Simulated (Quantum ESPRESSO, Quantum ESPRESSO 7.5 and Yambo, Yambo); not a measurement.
# Quasiparticle gap of CdI2 (1T monolayer) in Yambo

Aim: the G0W0 gap of CdI2 (1T monolayer) on PBE with spin-orbit coupling, step by step.

Main program and level: Quantum ESPRESSO 7.5 and Yambo 5.3.0; PBE and many-body steps on it, plane waves.

### Step 1. The structure

The cell holds 3 atoms: 1 Cd and 2 I. Its edges and angles: a = 4.167 Å, b = 4.167 Å, c = 16.000 Å, α = 90.0°, β = 90.0°, γ = 120.0°. It derives from  ([{'formula': 'CdI2', 'spacegroup': 164, 'source': 'prototype of the bulk crystal'}]). Vacuum lies along c.

The start is a generated structure, not a measured one. Spin-orbit coupling is left out unless a step names it.

### Step 2. Relaxation

This step: Quantum ESPRESSO 7.5; DFT, PBE, plane waves, norm-conserving pseudopotentials.

A relaxation at this level of theory: leftover forces would pass straight into the levels.

File pw.in:

```
&control
  calculation = 'vc-relax'
  prefix = 'x'
  outdir = 'o'
  pseudo_dir = 'pseudo'
  forc_conv_thr = 4e-4
  nstep = 60
/
&system
  ibrav = 0
  nat = 3
  ntyp = 2
  ecutwfc = 117.3
  nbnd = 22
  force_symmorphic = .true.
  occupations = 'smearing'
  smearing = 'fd'
  degauss = 0.002
/
&electrons
  conv_thr = 1e-9
  electron_maxstep = 80
  mixing_beta = 0.5
/
&ions
/
&cell
  press_conv_thr = 0.3
  cell_dofree = '2Dxy'
/
ATOMIC_SPECIES
  Cd 112.41 Cd.upf
  I 126.9 I.upf
CELL_PARAMETERS angstrom
  4.1672583800 0.0000000000 0.0000000000
  -2.0836291900 3.6089516212 0.0000000000
  0.0000000000 0.0000000000 16.0000000000
ATOMIC_POSITIONS crystal
  Cd 0.0000000000 0.0000000000 0.5000000000
  I 0.3333333333 0.6666666667 0.6058322221
  I 0.6666666667 0.3333333333 0.3941677779
K_POINTS automatic
  6 6 1 0 0 0
```

Launch:

```
OMP_NUM_THREADS=1 mpirun -n 8 pw.x -nk 8 -in pw.in > pw.out
```

The program printed:

```text
Program PWSCF v.7.5 starts

     This program is part of the open-source Quantum ESPRESSO suite
     for quantum simulation of materials; please cite
         "P. Giannozzi et al., J. Phys.:Condens. Matter 21 395502 (2009);
         "P. Giannozzi et al., J. Phys.:Condens. Matter 29 465901 (2017);
         "P. Giannozzi et al., J. Chem. Phys. 152 154105 (2020);
     in publications or presentations arising from this work. More details at
     Message from routine setup:
     using ibrav=0 with symmetry is DISCOURAGED, use correct ibrav instead

     Message from routine divide_et_impera:
     suboptimal parallelization: some nodes have no k-points

     G-vector sticks info

     bravais-lattice index     =            0
     lattice parameter (alat)  =       7.8750  a.u.
     unit-cell volume          =    1623.8581 (a.u.)^3
     number of atoms/cell      =            3
     number of atomic types    =            2
     number of electrons       =        34.00
     number of Kohn-Sham states=           22
     kinetic-energy cutoff     =     117.3000  Ry
     charge density cutoff     =     469.2000  Ry
     scf convergence threshold =      1.0E-09
     mixing beta               =       0.5000
     number of iterations used =            8  plain     mixing
     energy convergence thresh.=      1.0E-04
     force convergence thresh. =      4.0E-04
     press convergence thresh. =      3.0E-01
     Exchange-correlation= PBE
                           (   1   4   3   4   0   0   0)
     nstep                     =           60

     celldm(1)=   7.874977  celldm(2)=   0.000000  celldm(3)=   0.000000
     celldm(4)=   0.000000  celldm(5)=   0.000000  celldm(6)=   0.000000

     crystal axes: (cart. coord. in units of alat)
               a(1) = (   1.000000   0.000000   0.000000 )
               a(2) = (  -0.500000   0.866025   0.000000 )
               a(3) = (   0.000000   0.000000   3.839455 )

     reciprocal axes: (cart. coord. in units 2 pi/alat)
               b(1) = (  1.000000  0.577350 -0.000000 )
               b(2) = (  0.000000  1.154701  0.000000 )
               b(3) = (  0.000000 -0.000000  0.260454 )
     Pseudo is Norm-conserving + core correction, Zval = 20.0
     Generated using ONCVPSP code by D. R. Hamann
     Using radial grid of 1368 points,  6 beta functions with:
     Pseudo is Norm-conserving + core correction, Zval =  7.0
     Generated using ONCVPSP code by D. R. Hamann
     Using radial grid of 1196 points,  6 beta functions with:
     Cd               20.00   112.41000     Cd( 1.00)
     I                 7.00   126.90000     I ( 1.00)

     12 Sym. Ops., with inversion, found

   Cartesian axes

     site n.     atom                  positions (alat units)
[...]
12 Sym. Ops., with inversion, found

   Cartesian axes

     site n.     atom                  positions (alat units)
         1        Cd     tau(   1) = (  -0.0000000  -0.0000000   1.9197274  )
         2        I      tau(   2) = (  -0.0000000   0.6005464   2.3324252  )
         3        I      tau(   3) = (   0.5200885   0.3002732   1.5070295  )

     number of k points=     7  Fermi-Dirac smearing, width (Ry)=  0.0020
                       cart. coord. in units 2pi/alat
[...]
k(    6) = (   0.1602292   0.4625417   0.0000000), wk =   0.6666667
        k(    7) = (   0.3204583   0.5550501   0.0000000), wk =   0.1111111

     Dense  grid:   301385 G-vectors     FFT dimensions: (  60,  60, 216)

     Initial potential from superposition of free atoms

     starting charge      33.9996, renormalised to      34.0000
     Starting wfcs are   18 randomized atomic wfcs +    4 random wfcs

     per-process dynamical memory:   214.1 Mb

     Self-consistent Calculation

[...]
total energy              =    -402.54666287 Ry
[...]
iteration # 11     ecut=   117.30 Ry     beta= 0.50

     total energy              =    -402.54666287 Ry
     estimated scf accuracy    <          1.1E-11 Ry

     iteration # 12     ecut=   117.30 Ry     beta= 0.50

     End of self-consistent calculation

          k = 0.0000 0.0000 0.0000 ( 37659 PWs)   bands (ev):

[...]
k =-0.0000 0.1850 0.0000 ( 37659 PWs)   bands (ev):

[...]
k =-0.0000 0.3700 0.0000 ( 37686 PWs)   bands (ev):

  -103.2953 -64.3589 -64.3588 -64.3568 -13.2551 -13.0782  -9.2776  -9.2056
    -9.1355  -9.1071  -9.0795  -5.1856  -4.0797  -3.1745  -2.9241  -2.3019
[...]
k = 0.0000-0.5551 0.0000 ( 37702 PWs)   bands (ev):

     [... further k-points ...]

     the Fermi energy is    -0.6195 ev

!    total energy              =    -402.54666287 Ry
     estimated scf accuracy    <          1.7E-13 Ry
     smearing contrib. (-TS)   =       0.00000000 Ry
     internal energy E=F+TS    =    -402.54666287 Ry

     The total energy is F=E-TS. E is the sum of the following terms:
     one-electron contribution =    -941.53132457 Ry
     hartree contribution      =     469.68904088 Ry
     xc contribution           =     -64.32620638 Ry
     ewald contribution        =     133.62182721 Ry

     convergence has been achieved in  12 iterations

     Forces acting on atoms (cartesian axes, Ry/au):

[...]
atom    2 type  2   force =     0.00000000   -0.00000000   -0.00029246
     atom    3 type  2   force =    -0.00000000   -0.00000000    0.00029246

     Total force =     0.000414     Total SCF correction =     0.000000

     Computing stress (Cartesian axis) and pressure

          total   stress  (Ry/bohr**3)                   (kbar)     P=       -0.23
[...]
0.00000000  -0.00000180   0.00000000            0.00       -0.26        0.00
  -0.00000000  -0.00000000  -0.00000114           -0.00       -0.00       -0.17

     XML data file, charge density, pseudopotentials, collected wavefunctions

=------------------------------------------------------------------------------=
   JOB DONE.
=------------------------------------------------------------------------------=
```

It took 3.3 min on 8 MPI ranks of Arm Neoverse V2, shared host; peak memory 2.3 GiB; 26 min of CPU time.

The steps of the relaxation:

```csv
step,energy less that of the first step (eV),largest force (eV/Å),volume (Å³)
1,0.0000,0.5151,240.63
2,-0.0217,0.4242,241.91
3,-0.0412,0.3320,243.33
4,-0.0631,0.2066,245.45
5,-0.0826,0.0421,248.66
6,-0.0893,0.0897,251.80
7,-0.0901,0.1055,252.55
8,-0.0912,0.1128,253.37
9,-0.0931,0.1133,254.60
10,-0.0957,0.1010,256.45
11,-0.0985,0.0624,259.24
12,-0.0993,0.0240,260.47
13,-0.0994,0.0075,260.35
14,-0.0995,0.0075,260.35
```

```csv
cell as run,before,after,change
a (Å),4.167,4.335,+4.0 %
b (Å),4.167,4.335,+4.0 %
```

The atoms that moved most (Å, along periodic axes as changes of fractional coordinates times the final cell, across vacuum about the mean position):

```csv
atom,dx,dy,dz,length
I2,0.000,0.000,0.027,0.027
I3,0.000,0.000,-0.027,0.027
```

The relaxed structure:

```xyz
3
Lattice="4.3347 0.0000 0.0000 -2.1673 3.7539 0.0000 0.0000 0.0000 16.0000" Properties=species:S:1:pos:R:3
Cd    0.0000    0.0000    8.0000
I     0.0000    2.5026    9.7198
I     2.1673    1.2513    6.2802
```

### Step 3. Ground state

The ground-state density comes first.

This step: DFT, PBE with spin-orbit coupling, plane waves, norm-conserving pseudopotentials.

File pw.in:

```
&control
  calculation = 'scf'
  prefix = 'x'
  outdir = 'o'
  pseudo_dir = 'pseudo'
  tprnfor = .true.
  tstress = .true.
/
&system
  ibrav = 0
  nat = 3
  ntyp = 2
  ecutwfc = 94.0
  nbnd = 64
  force_symmorphic = .true.
  noncolin = .true.
  lspinorb = .true.
/
&electrons
  conv_thr = 1e-10
  electron_maxstep = 80
  mixing_beta = 0.5
/
ATOMIC_SPECIES
  Cd 112.41 Cd.upf
  I 126.9 I.upf
CELL_PARAMETERS angstrom
  4.3346860282 -0.0000000000 0.0000000000
  -2.1673430141 3.7539482179 0.0000000000
  0.0000000000 0.0000000000 16.0000000000
ATOMIC_POSITIONS crystal
  Cd 0.0000000000 0.0000000000 0.5000000000
  I 0.3333333333 0.6666666667 0.6074886550
  I 0.6666666667 0.3333333333 0.3925113450
K_POINTS automatic
  9 9 1 0 0 0
```

The program printed:

```text
[banner, memory and clock lines left out]
Program PWSCF v.7.5 starts

     Message from routine setup:
     using ibrav=0 with symmetry is DISCOURAGED, use correct ibrav instead

     G-vector sticks info

     bravais-lattice index     =            0
     lattice parameter (alat)  =       8.1914  a.u.
     unit-cell volume          =    1756.9626 (a.u.)^3
     number of atoms/cell      =            3
     number of atomic types    =            2
     number of electrons       =        54.00
     number of Kohn-Sham states=           64
     kinetic-energy cutoff     =      94.0000  Ry
     charge density cutoff     =     376.0000  Ry
     scf convergence threshold =      1.0E-10
     mixing beta               =       0.5000
     number of iterations used =            8  plain     mixing
     Exchange-correlation= PBE
                           (   1   4   3   4   0   0   0)
     Non magnetic calculation with spin-orbit

     celldm(1)=   8.191369  celldm(2)=   0.000000  celldm(3)=   0.000000
     celldm(4)=   0.000000  celldm(5)=   0.000000  celldm(6)=   0.000000

     crystal axes: (cart. coord. in units of alat)
               a(1) = (   1.000000  -0.000000   0.000000 )
               a(2) = (  -0.500000   0.866025   0.000000 )
               a(3) = (   0.000000   0.000000   3.691155 )

     reciprocal axes: (cart. coord. in units 2 pi/alat)
               b(1) = (  1.000000  0.577350 -0.000000 )
               b(2) = (  0.000000  1.154701 -0.000000 )
               b(3) = ( -0.000000 -0.000000  0.270918 )
     Pseudo is Norm-conserving + core correction, Zval = 20.0
     Generated using ONCVPSP code by D. R. Hamann
     Using radial grid of 1368 points, 10 beta functions with:
     Pseudo is Norm-conserving + core correction, Zval = 17.0
     Generated using ONCVPSP code by D. R. Hamann
     Using radial grid of 1210 points, 10 beta functions with:
     Cd               20.00   112.41000     Cd( 1.00)
     I                17.00   126.90000     I ( 1.00)

     12 Sym. Ops., with inversion, found

   Cartesian axes

     site n.     atom                  positions (alat units)
         1        Cd     tau(   1) = (   0.0000000   0.0000000   1.8455777  )
         2        I      tau(   2) = (  -0.0000000   0.5773503   2.2423351  )
         3        I      tau(   3) = (   0.5000000   0.2886751   1.4488204  )

     number of k points=    12
                       cart. coord. in units 2pi/alat
        k(    1) = (   0.0000000   0.0000000   0.0000000), wk =   0.0123457
        k(    2) = (   0.0000000   0.1283001   0.0000000), wk =   0.0740741
        k(    3) = (   0.0000000   0.2566001   0.0000000), wk =   0.0740741
        k(    4) = (   0.0000000   0.3849002   0.0000000), wk =   0.0740741
        k(    5) = (   0.0000000   0.5132002   0.0000000), wk =   0.0740741
        k(    6) = (   0.1111111   0.1924501   0.0000000), wk =   0.0740741
        k(    7) = (   0.1111111   0.3207501   0.0000000), wk =   0.1481481
        k(    8) = (   0.1111111   0.4490502   0.0000000), wk =   0.1481481
        k(    9) = (   0.1111111   0.5773503   0.0000000), wk =   0.0740741
        k(   10) = (   0.2222222   0.3849002   0.0000000), wk =   0.0740741
        k(   11) = (   0.2222222   0.5132002   0.0000000), wk =   0.1481481
        k(   12) = (   0.3333333   0.5773503   0.0000000), wk =   0.0246914

     Dense  grid:   216241 G-vectors     FFT dimensions: (  54,  54, 192)

     Initial potential from superposition of free atoms

     starting charge      53.9996, renormalised to      54.0000
     Starting wfcs are   56 randomized atomic wfcs +    8 random wfcs

     per-process dynamical memory:   423.8 Mb

     Self-consistent Calculation

     iteration #  1     ecut=    94.00 Ry     beta= 0.50

     Threshold (ethr) on eigenvalues was too large:
     Diagonalizing with lowered threshold

     total energy              =    -847.59901499 Ry
     estimated scf accuracy    <       0.08566159 Ry

     iteration #  2     ecut=    94.00 Ry     beta= 0.50

     total energy              =    -847.62006758 Ry
     estimated scf accuracy    <       0.02993996 Ry

     iteration #  3     ecut=    94.00 Ry     beta= 0.50

     total energy              =    -847.62584566 Ry
     estimated scf accuracy    <       0.00162447 Ry

     iteration #  4     ecut=    94.00 Ry     beta= 0.50

     total energy              =    -847.62607859 Ry
     estimated scf accuracy    <       0.00015191 Ry

     iteration #  5     ecut=    94.00 Ry     beta= 0.50

     total energy              =    -847.62609818 Ry
     estimated scf accuracy    <       0.00001505 Ry

     iteration #  6     ecut=    94.00 Ry     beta= 0.50

     total energy              =    -847.62609933 Ry
     estimated scf accuracy    <       0.00000097 Ry

     iteration #  7     ecut=    94.00 Ry     beta= 0.50

     total energy              =    -847.62609952 Ry
     estimated scf accuracy    <       0.00000002 Ry

     iteration #  8     ecut=    94.00 Ry     beta= 0.50

     total energy              =    -847.62609953 Ry
     estimated scf accuracy    <          2.1E-09 Ry

     iteration #  9     ecut=    94.00 Ry     beta= 0.50

     total energy              =    -847.62609953 Ry
     estimated scf accuracy    <          1.5E-10 Ry

     iteration # 10     ecut=    94.00 Ry     beta= 0.50

     End of self-consistent calculation

          k = 0.0000 0.0000 0.0000 ( 27105 PWs)   bands (ev):

  -102.4809-102.4809 -67.5919 -67.5919 -61.7747 -61.7747 -61.7733 -61.7733
   -45.7726 -45.7726 -45.7725 -45.7725 -45.7542 -45.7542 -45.7540 -45.7540
   -44.0641 -44.0641 -44.0641 -44.0641 -44.0483 -44.0483 -44.0481 -44.0481
   -44.0403 -44.0403 -44.0401 -44.0401 -12.8645 -12.8645 -12.4033 -12.4033
    -8.8945  -8.8945  -8.8594  -8.8594  -8.2761  -8.2761  -8.1824  -8.1824
    -8.1454  -8.1454  -4.2637  -4.2637  -2.3440  -2.3440  -1.5511  -1.5511
    -1.3479  -1.3479  -1.0726  -1.0726  -0.8402  -0.8402   1.6262   1.6262
     3.3609   3.3609   4.8072   4.8072   4.9656   4.9656   5.0732   5.0732

          k = 0.0000 0.1283 0.0000 ( 27090 PWs)   bands (ev):

  -102.4809-102.4809 -67.5919 -67.5919 -61.7747 -61.7747 -61.7733 -61.7733
   -45.7726 -45.7726 -45.7725 -45.7725 -45.7542 -45.7542 -45.7540 -45.7540
   -44.0641 -44.0641 -44.0640 -44.0640 -44.0483 -44.0483 -44.0481 -44.0481
   -44.0403 -44.0403 -44.0401 -44.0401 -12.8139 -12.8139 -12.3918 -12.3918
[...]
k = 0.0000 0.2566 0.0000 ( 27042 PWs)   bands (ev):

  -102.4809-102.4809 -67.5919 -67.5919 -61.7747 -61.7747 -61.7733 -61.7733
[...]
-44.0402 -44.0402 -44.0401 -44.0401 -12.6791 -12.6791 -12.3632 -12.3632
    -8.8734  -8.8734  -8.8116  -8.8116  -8.2379  -8.2379  -8.1537  -8.1537
    -8.1297  -8.1297  -4.3080  -4.3080  -2.8831  -2.8831  -2.3553  -2.3553
    -1.7368  -1.7368  -1.6180  -1.6180  -1.0653  -1.0653   2.0835   2.0835
     3.9997   3.9997   4.9765   4.9765   5.2336   5.2336   5.6697   5.6697

          k = 0.0000 0.3849 0.0000 ( 27036 PWs)   bands (ev):

     [... further k-points ...]

     highest occupied, lowest unoccupied level (ev):    -0.8402    1.3914

!    total energy              =    -847.62609953 Ry
     estimated scf accuracy    <          1.1E-11 Ry

     The total energy is the sum of the following terms:
     one-electron contribution =   -1968.55642097 Ry
     hartree contribution      =     977.04813062 Ry
     xc contribution           =    -170.85039823 Ry
     ewald contribution        =     314.73258905 Ry

     convergence has been achieved in  10 iterations

     Forces acting on atoms (cartesian axes, Ry/au):

     atom    1 type  1   force =     0.00000000   -0.00000000    0.00000000
     atom    2 type  2   force =     0.00000000   -0.00000000    0.00052778
     atom    3 type  2   force =    -0.00000000   -0.00000000   -0.00052778

     Total force =     0.000746     Total SCF correction =     0.000023

     Computing stress (Cartesian axis) and pressure

          total   stress  (Ry/bohr**3)                   (kbar)     P=       -0.30
  -0.00000170  -0.00000000   0.00000000           -0.25       -0.00        0.00
   0.00000000  -0.00000170   0.00000000            0.00       -0.25        0.00
   0.00000000   0.00000000  -0.00000271            0.00        0.00       -0.40

     XML data file, charge density, pseudopotentials, collected wavefunctions
```

Run time: 2.6 min. Hardware: 8 MPI ranks; peak memory 4.9 GiB; 21 min of CPU time.

Numbers from this step:

- total energy: -11532.5406 eV
- gap: 2.232 eV
- k of the valence top: 0, 0, 0
- k of the conduction bottom: 0, 0.4444, 0
- least direct gap: 2.466 eV
- pressure: -0.03 GPa

The gap is indirect, with the least direct gap 0.23 eV higher.

With these pseudopotential files and this cutoff the stress is not reliable, so the pressure is no result.

(Continued in part 2 of 3.)

[Paths, hosts, dates, memory and timing lines, banners, echoed tables and standing remarks are left out of the program output.]

[Logs are printed without paths, hosts, clocks, repeated set-up lines and the standing remarks that a program may print on its own settings, such as how far it seeks lower states.]

[Runs of the session that timed out or met a known fault of the program may be left out.]

[Hosts, paths, dates, database ids (printed as entryN), source tags and the programs' standing remarks are cut or masked in the printed files.]
